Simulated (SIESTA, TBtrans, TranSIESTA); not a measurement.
# Transport through Ca(111) with the stacking steps - + - + -, part 3 of 5

Aim: how much does the transmission of Ca(111) with the stacking steps - + - + - hang on the level of theory, and what does each level cost? The current runs along the third cell vector; the first and last atoms are layers of the leads.

SIESTA 5.4.2, TranSIESTA 5.4.2 and TBtrans 5.4.2; PBE, numerical atomic orbitals (DZP), PseudoDojo norm-conserving files converted to PSML; other levels are named step by step (the session's first sound run).

So far, transmission at the Fermi level: step 4 (T(E) at 0 V, case PBE, DZP) 0.999. Also open channels of the lead: step 4 1.20.

## (8) Transmission at zero bias, case functional LDA

This step: LDA, numerical atomic orbitals (DZP), PseudoDojo norm-conserving files converted to PSML; open system by non-equilibrium Green functions (TBtrans 5.4.2).

Input file TBT.fdf:

```
TS.Voltage 0 eV
%block TBT.k
  14 0 0 0.0
  0 14 0 0.0
  0 0 1 0.0
%endblock TBT.k
%block TBT.Contour.line
  from -1.02 eV to 1.02 eV
  delta 0.04 eV
  method mid-rule
%endblock TBT.Contour.line
TBT.T.Bulk true
TBT.DOS.Gf true
TBT.T.Eig 0
TBT.Elecs.Eta 0.0001 eV
%include DEV.fdf
```

Run with:

```bash
OMP_NUM_THREADS=1 mpirun -n 4 tbtrans TBT.fdf > lda.tbt0.out
```

The program printed:

```text
[set-up: chosen lines alone; mixer, timer, moment and ruler lines and repeats of a warning are left out throughout]
                           *  WELCOME TO TBtrans  *
reinit: Reading from file TBT.fdf
reinit: System Label: DEV
tbt: Number of transport k-points = 100
tbt: Electronic temperature (reference)             =  300.0000 K
tbt: No applied bias
tbt:           >> Electrodes <<
tbt: >> Left
tbt:   Chemical shift                               =    0.000000 eV
tbt:   Electronic temperature                       =  300.000000 K
[...]
tbt:   Electronic temperature                       =  300.000000 K
tbt:   Electrode self-energy imaginary Eta          =  0.1000E-03 eV
ts:              >> TBtrans contour <<
 Left principal cell is perfect!
 Right principal cell is perfect!
Region (12): [A]-device
  [ 4 -- 15 ]
  [ 1 -- 3 ]
  [ 4 -- 5 ]
  [ 16 -- 18 ]
  [ 14 -- 15 ]
Region (7): [TRI] device region
tbt: [memory] sum of electrode and sparse: 1.124 MB
tbt: Estimated file size of DEV.TBT.nc: 3.217 MB
[...]
Currents (ensure entire Fermi function window):
Left -> Right, V [V] / I [A]:  0.00000     V /  0.00000     A
Left -> Right, V [V] / P [W]:  0.00000     V /  0.00000     W
```

Wall time 3.5 s (4 MPI ranks of AMD EPYC 9B45 (Zen 5), shared host); peak memory 0.18 GiB.

One spin. Table of transmission by energy, zero at the Fermi level:

| energy (eV) | transmission |
| --- | --- |
| -1.000 | 0.986 |
| -0.960 | 0.957 |
| -0.880 | 0.973 |
| -0.840 | 1.05 |
| -0.800 | 0.952 |
| -0.720 | 1.04 |
| -0.680 | 1.07 |
| -0.640 | 1.08 |
| -0.560 | 1.13 |
| -0.520 | 1.07 |
| -0.480 | 1.13 |
| -0.440 | 1.10 |
| -0.400 | 1.10 |
| -0.360 | 1.11 |
| -0.320 | 1.17 |
| -0.280 | 1.11 |
| -0.240 | 1.11 |
| -0.200 | 1.04 |
| -0.120 | 1.05 |
| -0.080 | 1.08 |
| -0.040 | 1.06 |
| 0.000 | 1.12 |
| 0.040 | 1.11 |
| 0.080 | 1.08 |
| 0.120 | 1.01 |
| 0.200 | 0.978 |
| 0.240 | 1.01 |
| 0.280 | 0.952 |
| 0.360 | 0.919 |
| 0.400 | 0.924 |
| 0.440 | 0.915 |
| 0.520 | 0.881 |
| 0.560 | 0.887 |
| 0.640 | 0.923 |
| 0.680 | 0.983 |
| 0.720 | 0.998 |
| 0.800 | 1.08 |
| 0.840 | 1.11 |
| 0.880 | 1.19 |
| 0.960 | 1.22 |
| 1.000 | 1.20 |

The conductance is 1.09 G0, 9.0 % over that of the case PBE, DZP. Per area that is a resistance of 0.00156 Ω µm², or 0.185 fΩ m² once the contact resistance of the lead's 1.240 channels (thermal mean) is taken off.

## (9) Self-consistent junction, 0 V, case energy shift 0.02 Ry

This step: PBE, numerical atomic orbitals (DZP), PseudoDojo norm-conserving files converted to PSML; open system by non-equilibrium Green functions (TranSIESTA 5.4.2).

Changed here: energy shift 0.02 Ry. The energy shift sets how far the orbitals reach: a smaller one gives longer tails, which matter for tunnelling. The electrode was run again at this level first.

Input file DEV.fdf:

```
SystemLabel DEV
NumberOfAtoms 18
NumberOfSpecies 1
%block ChemicalSpeciesLabel
  1 20 Ca
%endblock ChemicalSpeciesLabel
LatticeConstant 1.0 Ang
%block LatticeVectors
  3.903229 0.000000 0.000000
  1.951615 3.380296 0.000000
  0.000000 0.000000 57.365523
%endblock LatticeVectors
AtomicCoordinatesFormat Ang
%block AtomicCoordinatesAndAtomicSpecies
  0.000000 0.000000 1.593487 1
  1.951615 1.126765 4.780460 1
  3.903229 2.253531 7.967434 1
  0.000000 0.000000 11.154407 1
  1.951615 1.126765 14.341381 1
  3.903229 2.253531 17.528354 1
  1.951615 1.126765 20.715328 1
  3.903229 2.253531 23.902301 1
  1.951615 1.126765 27.089275 1
  3.903229 2.253531 30.276248 1
  1.951615 1.126765 33.463222 1
  3.903229 2.253531 36.650195 1
  0.000000 0.000000 39.837169 1
  1.951615 1.126765 43.024142 1
  3.903229 2.253531 46.211116 1
  0.000000 0.000000 49.398089 1
  1.951615 1.126765 52.585063 1
  3.903229 2.253531 55.772036 1
%endblock AtomicCoordinatesAndAtomicSpecies
XC.Functional GGA
XC.Authors PBE
PAO.BasisSize DZP
PAO.EnergyShift 0.02 Ry
PAO.SplitNorm 0.15
Mesh.Cutoff 300 Ry
ElectronicTemperature 300 K
Spin non-polarized
MaxSCFIterations 200
SCF.MustConverge true
SCF.DM.Tolerance 0.002
SCF.H.Tolerance 0.03 eV
TS.SCF.DM.Tolerance 0.0001
TS.SCF.H.Tolerance 2.205e-04 Ry
SCF.Mixer.Method Pulay
SCF.Mixer.Weight 0.05
SCF.Mixer.History 10
WriteMullikenPop 1
%block kgrid.MonkhorstPack
  8 0 0 0.0
  0 8 0 0.0
  0 0 2 0.0
%endblock kgrid.MonkhorstPack
%block TS.Elecs
  Left
  Right
%endblock TS.Elecs
%block TS.Elec.Left
  HS ELEC.TSHS
  DM-init bulk
  chemical-potential Left
  semi-inf-direction -A3
  electrode-position 1
  bulk true
  Eta 0.0001 eV
  Out-of-core true
  tbt.Out-of-core false
%endblock TS.Elec.Left
%block TS.Elec.Right
  HS ELEC.TSHS
  DM-init bulk
  chemical-potential Right
  semi-inf-direction +A3
  electrode-position end -1
  bulk true
  Eta 0.0001 eV
  Out-of-core true
  tbt.Out-of-core false
%endblock TS.Elec.Right
%block TS.ChemPots
  Left
  Right
%endblock TS.ChemPots
%block TS.ChemPot.Left
  mu V/2
  contour.eq
    begin
      C-Left
      T-Left
    end
%endblock TS.ChemPot.Left
%block TS.Contour.C-Left
  part circle
  from -70.0 eV + V/2 to -10 kT + V/2
  points 40
  method g-legendre
%endblock TS.Contour.C-Left
%block TS.Contour.T-Left
  part tail
  from prev to inf
  points 10
  method g-fermi
%endblock TS.Contour.T-Left
%block TS.ChemPot.Right
  mu -V/2
  contour.eq
    begin
      C-Right
      T-Right
    end
%endblock TS.ChemPot.Right
%block TS.Contour.C-Right
  part circle
  from -70.0 eV - V/2 to -10 kT - V/2
  points 40
  method g-legendre
%endblock TS.Contour.C-Right
%block TS.Contour.T-Right
  part tail
  from prev to inf
  points 10
  method g-fermi
%endblock TS.Contour.T-Right
TS.Elecs.Neglect.Principal true
TS.Contours.Eq.Pole 2.5 eV
%block TS.Contours.nEq
  neq
%endblock TS.Contours.nEq
%block TS.Contour.nEq.neq
  part line
  from -|V|/2 - 5 kT to |V|/2 + 5 kT
  delta 0.02 eV
  method mid-rule
%endblock TS.Contour.nEq.neq
Diag.ParallelOverK true
SaveElectrostaticPotential true
DM.UseSaveDM true
SolutionMethod transiesta
TS.Voltage 0 eV
TS.SCF.dQ.Converge false
TS.Contours.nEq.Eta 0.005 eV
```

Run with:

```bash
OMP_NUM_THREADS=1 mpirun -n 4 siesta DEV.fdf > short.scf0.out
```

The program printed:

```text
[...]
initatomlists: Number of atoms, orbitals, and projectors:     18   162   324
siesta: k-grid: Number of k-points = 77
ts: Voltage                                         =    0.0000 Volts
Attempting to read DM, EDM from TSDE file... Failed...
Attempting to read DM from file... Failed...
InitMesh: MESH = 36 x 36 x 600 = 777600
[...]
iscf     Eharris(eV)        E_KS(eV)     FreeEng(eV)     dDmax    Ef(eV) dHmax(eV)
[...]
ts-scf:    7   -21593.408953   -21593.413355   -21593.413355  0.000333 -3.000198  0.040254
[...]
ts-scf:    9   -21593.413301   -21593.414034   -21593.414034  0.000093 -3.000198  0.006127
ts-q:   119.693    29.692     0.308    29.692     0.307 -0.400E-03
ts-scf:   10   -21593.415573   -21593.414759   -21593.414759  0.000075 -3.000198  0.002103
[...]
SCF Convergence by DM+H criterion
max |DM_out - DM_in|         :     0.0000753605
max |H_out - H_in|      (eV) :     0.0021032861
     Q(TS) - Q(dev)          :    -0.0004000420
SCF cycle converged after 10 iterations
Total charge                  [Q]  :    179.99960
Excess charge                [dQ]  : -4.00042E-04
siesta:         Total =  -18926.971260
siesta:         Fermi =      -3.000198
Job completed
```

Run time: 14 s. Hardware: 4 MPI ranks; peak memory 0.86 GiB.

The open region is not held to a fixed charge; it ends 4.0e-4 electron under neutrality, which is small.

## (10) T(E) at 0 V, case energy shift 0.02 Ry

This step: PBE, numerical atomic orbitals (DZP), PseudoDojo norm-conserving files converted to PSML; open system by non-equilibrium Green functions (TBtrans 5.4.2).

TBT.fdf is that of step 8.

Run with:

```bash
OMP_NUM_THREADS=1 mpirun -n 4 tbtrans TBT.fdf > short.tbt0.out
```

The program printed:

```text
[set-up: chosen lines alone; mixer, timer, moment and ruler lines and repeats of a warning are left out throughout]
                           *  WELCOME TO TBtrans  *
reinit: Reading from file TBT.fdf
reinit: System Label: DEV
tbt: Number of transport k-points = 100
tbt: Electronic temperature (reference)             =  300.0000 K
tbt: No applied bias
tbt:           >> Electrodes <<
tbt: >> Left
tbt:   Chemical shift                               =    0.000000 eV
tbt:   Electronic temperature                       =  300.000000 K
[...]
tbt:   Electronic temperature                       =  300.000000 K
tbt:   Electrode self-energy imaginary Eta          =  0.1000E-03 eV
ts:              >> TBtrans contour <<
 Left principal cell is perfect!
 Right principal cell is perfect!
Region (12): [A]-device
  [ 4 -- 15 ]
  [ 1 -- 3 ]
  [ 4 -- 5 ]
  [ 16 -- 18 ]
  [ 14 -- 15 ]
Region (7): [TRI] device region
tbt: [memory] sum of electrode and sparse: 0.993 MB
tbt: Estimated file size of DEV.TBT.nc: 3.216 MB
[...]
Currents (ensure entire Fermi function window):
Left -> Right, V [V] / I [A]:  0.00000     V /  0.00000     A
Left -> Right, V [V] / P [W]:  0.00000     V /  0.00000     W
```

Wall time 3.4 s (4 MPI ranks); peak memory 0.19 GiB.

One spin. Table of transmission by energy, zero at the Fermi level:

energy (eV), transmission and a bar from the least value:
```
   -1.000       0.96 ###########
   -0.960       0.96 ###########
   -0.880       1.00 ##############
   -0.840       1.06 ###################
   -0.800       0.95 ##########
   -0.720       1.07 ####################
   -0.680       1.07 ####################
   -0.640       1.07 ####################
   -0.600       1.12 ########################
   -0.560       1.07 ###################
   -0.520       1.06 ###################
   -0.480       1.17 ############################
   -0.440       1.08 #####################
   -0.400       1.08 #####################
   -0.360       1.08 #####################
   -0.320       1.12 ########################
   -0.280       1.07 ####################
   -0.240       1.00 ##############
   -0.200       1.00 ##############
   -0.120       1.00 ##############
   -0.080       1.00 ##############
   -0.040       1.00 ##############
    0.000       1.05 ##################
    0.040       1.02 ################
    0.080       0.96 ##########
    0.120       0.97 ###########
    0.200       0.91 ######
    0.240       0.89 #####
    0.280       0.88 ####
    0.360       0.87 ###
    0.400       0.85 ##
    0.440       0.84 #
    0.520       0.83 
    0.560       0.84 #
    0.640       0.90 ######
    0.680       0.92 ########
    0.720       0.95 ##########
    0.800       1.02 ################
    0.840       1.04 #################
    0.880       1.14 #########################
    0.960       1.19 ##############################
    1.000       1.19 ##############################
```

The conductance is 1.02 G0, 1.7 % over that of the case PBE, DZP. Per area that is a resistance of 0.00167 Ω µm², or 0.290 fΩ m² once the contact resistance of the lead's 1.233 channels (thermal mean) is taken off.

## (11) Self-consistent junction, 0 V (run 2)

This step: PBE, numerical atomic orbitals (SZ), PseudoDojo norm-conserving files converted to PSML; open system by non-equilibrium Green functions (TranSIESTA 5.4.2).

Changed here: basis SZ. A smaller basis is cheaper as a rule and a larger one more complete; the conductance shows what that is worth. The electrode was run again at this level first.

DEV.fdf: that of step 9 with these lines changed.

```diff
@@ -35,4 +35,4 @@
 XC.Authors PBE
-PAO.BasisSize DZP
-PAO.EnergyShift 0.02 Ry
+PAO.BasisSize SZ
+PAO.EnergyShift 0.01 Ry
 PAO.SplitNorm 0.15
```

Run with:

```bash
OMP_NUM_THREADS=1 mpirun -n 4 siesta DEV.fdf > sz.scf0.out
```

The program printed:

```text
[...]
initatomlists: Number of atoms, orbitals, and projectors:     18    90   324
siesta: k-grid: Number of k-points = 77
ts: Voltage                                         =    0.0000 Volts
Attempting to read DM, EDM from TSDE file... Failed...
Attempting to read DM from file... Failed...
InitMesh: MESH = 36 x 36 x 600 = 777600
[...]
iscf     Eharris(eV)        E_KS(eV)     FreeEng(eV)     dDmax    Ef(eV) dHmax(eV)
[...]
ts-scf:   12   -21669.964943   -21669.964846   -21669.964846  0.000032  0.644480  0.013994
ts-q:   120.527    30.534    -0.532    30.534    -0.532 -0.397E-02
ts-scf:   13   -21669.965367   -21669.965106   -21669.965106  0.000087  0.644480  0.024356
ts-q:   120.528    30.534    -0.533    30.534    -0.532 -0.358E-02
ts-scf:   14   -21669.963714   -21669.964414   -21669.964414  0.000236  0.644480  0.004639
ts-q:   120.528    30.534    -0.533    30.534    -0.532 -0.365E-02
ts-scf:   15   -21669.964665   -21669.964539   -21669.964539  0.000044  0.644480  0.000759
[...]
SCF Convergence by DM+H criterion
max |DM_out - DM_in|         :     0.0000437377
max |H_out - H_in|      (eV) :     0.0007586215
     Q(TS) - Q(dev)          :    -0.0036472748
SCF cycle converged after 15 iterations
Total charge                  [Q]  :    179.99635
Excess charge                [dQ]  : -3.64727E-03
siesta:         Total =  -18895.741555
siesta:         Fermi =       0.644480
Job completed
```

Elapsed: 6.1 s, on 4 MPI ranks; peak memory 0.79 GiB.

The run finished with changed settings (basis = "SZ"); it serves as a test.

At this level the lead has no channel at the Fermi level, though it is a metal at the first level: this basis is too small to describe it, and what T shows is the broadening's floor.

Side by side:

| quantity | this run | sound run | difference |
| --- | --- | --- | --- |
| orbitals | 90 | 162 | -72 |
| excess charge of the open region (e) | -0.00365 | 5.790e-4 | -0.00423 |

## (12) T(E) at 0 V (run 2)

This step: PBE, numerical atomic orbitals (SZ), PseudoDojo norm-conserving files converted to PSML; open system by non-equilibrium Green functions (TBtrans 5.4.2).

TBT.fdf is that of step 10.

Run with:

```bash
OMP_NUM_THREADS=1 mpirun -n 4 tbtrans TBT.fdf > sz.tbt0.out
```

The program printed:

```text
[set-up: chosen lines alone; mixer, timer, moment and ruler lines and repeats of a warning are left out throughout]
                           *  WELCOME TO TBtrans  *
reinit: Reading from file TBT.fdf
reinit: System Label: DEV
tbt: Number of transport k-points = 100
tbt: Electronic temperature (reference)             =  300.0000 K
tbt: No applied bias
tbt:           >> Electrodes <<
tbt: >> Left
tbt:   Chemical shift                               =    0.000000 eV
tbt:   Electronic temperature                       =  300.000000 K
tbt:   Electrode self-energy imaginary Eta          =  0.1000E-03 eV
tbt: >> Right
tbt:   Chemical shift                               =    0.000000 eV
tbt:   Electronic temperature                       =  300.000000 K
tbt:   Electrode self-energy imaginary Eta          =  0.1000E-03 eV
ts:              >> TBtrans contour <<
 Left principal cell is perfect!
 Right principal cell is perfect!
Region (12): [A]-device
  [ 4 -- 15 ]
  [ 1 -- 3 ]
  [ 4 -- 5 ]
  [ 16 -- 18 ]
  [ 14 -- 15 ]
Region (7): [TRI] device region
tbt: [memory] sum of electrode and sparse: 125.586 kB
tbt: Estimated file size of DEV.TBT.nc: 1.816 MB
[...]
Currents (ensure entire Fermi function window):
Left -> Right, V [V] / I [A]:  0.00000     V /  0.00000     A
Left -> Right, V [V] / P [W]:  0.00000     V /  0.00000     W
```

The job ended after 1.2 s (4 MPI ranks; peak memory 0.2 GiB).

The run finished with changed settings (basis = "SZ"); it serves as a test.

At this level the lead has no channel at the Fermi level, though it is a metal at the first level: this basis is too small to describe it, and what T shows is the broadening's floor.

## (13) The ladder of levels

This step: transmission of one junction over levels of basis, functional and code, with cost (SIESTA post-processed).

The levels are set side by side. They share one geometry, unless a row names other leads, so they differ by the settings that each row names.

Times from shared hosts; unsound rungs are left out. Ladder, by row:

| level | program | T at E_F, sum over listed spins | conductance (G0) | r.m.s. of T(E) from the first row | core-minutes, all zero-bias steps |
| --- | --- | --- | --- | --- | --- |
| PBE, DZP | TBtrans | 0.9995 | 1.003 | 0 | 1.48 |
| functional LDA | TBtrans | 1.116 | 1.093 | 0.06704 | 1.24 |
| energy shift 0.02 Ry | TBtrans | 1.05 | 1.019 | 0.04802 | 1.25 |

1e-10 stands for smaller values and for energies where a level's lead has no channel. The transmission by energy, zero at the Fermi level:

| energy (eV) | PBE, DZP | functional LDA | energy shift 0.02 Ry |
| --- | --- | --- | --- |
| -1.000 | 0.993 | 0.986 | 0.959 |
| -0.960 | 0.994 | 0.957 | 0.960 |
| -0.880 | 1.01 | 0.973 | 0.998 |
| -0.840 | 1.07 | 1.05 | 1.06 |
| -0.800 | 0.954 | 0.952 | 0.952 |
| -0.720 | 1.03 | 1.04 | 1.07 |
| -0.680 | 1.06 | 1.07 | 1.07 |
| -0.640 | 1.06 | 1.08 | 1.07 |
| -0.600 | 1.11 | 1.08 | 1.12 |
| -0.560 | 1.06 | 1.13 | 1.07 |
| -0.520 | 1.05 | 1.07 | 1.06 |
| -0.440 | 1.07 | 1.10 | 1.08 |
| -0.400 | 1.06 | 1.10 | 1.08 |
| -0.360 | 1.07 | 1.11 | 1.08 |
| -0.280 | 0.993 | 1.11 | 1.07 |
| -0.240 | 0.989 | 1.11 | 0.999 |
| -0.200 | 0.980 | 1.04 | 0.997 |
| -0.120 | 0.963 | 1.05 | 1.00 |
| -0.080 | 0.965 | 1.08 | 1.000 |
| -0.040 | 0.997 | 1.06 | 1.00 |
| 0.000 | 0.999 | 1.12 | 1.05 |
| 0.040 | 1.05 | 1.11 | 1.02 |
| 0.080 | 0.962 | 1.08 | 0.955 |
| 0.120 | 0.965 | 1.01 | 0.969 |
| 0.200 | 0.918 | 0.978 | 0.910 |
| 0.240 | 0.901 | 1.01 | 0.893 |
| 0.280 | 0.924 | 0.952 | 0.877 |
| 0.360 | 0.892 | 0.919 | 0.867 |
| 0.400 | 0.850 | 0.924 | 0.853 |
| 0.440 | 0.851 | 0.915 | 0.843 |
| 0.520 | 0.820 | 0.881 | 0.832 |
| 0.560 | 0.821 | 0.887 | 0.839 |
| 0.640 | 0.923 | 0.923 | 0.902 |
| 0.680 | 0.976 | 0.983 | 0.923 |
| 0.720 | 1.10 | 0.998 | 0.949 |
| 0.800 | 1.10 | 1.08 | 1.02 |
| 0.840 | 1.12 | 1.11 | 1.04 |
| 0.880 | 1.19 | 1.19 | 1.14 |
| 0.960 | 1.21 | 1.22 | 1.19 |
| 1.000 | 1.20 | 1.20 | 1.19 |

(Part 3 of 5 ends here.)

[Logs are printed without paths, hosts, clocks, repeated set-up lines and the standing remarks that a program may print on its own settings, such as how far it seeks lower states.]

[Hosts, paths, dates, database ids (printed as entryN), source tags and the programs' standing remarks are cut or masked in the printed files.]

[The hand estimate by Mott's formula is printed only where it lies within 25 % of the full integral.]
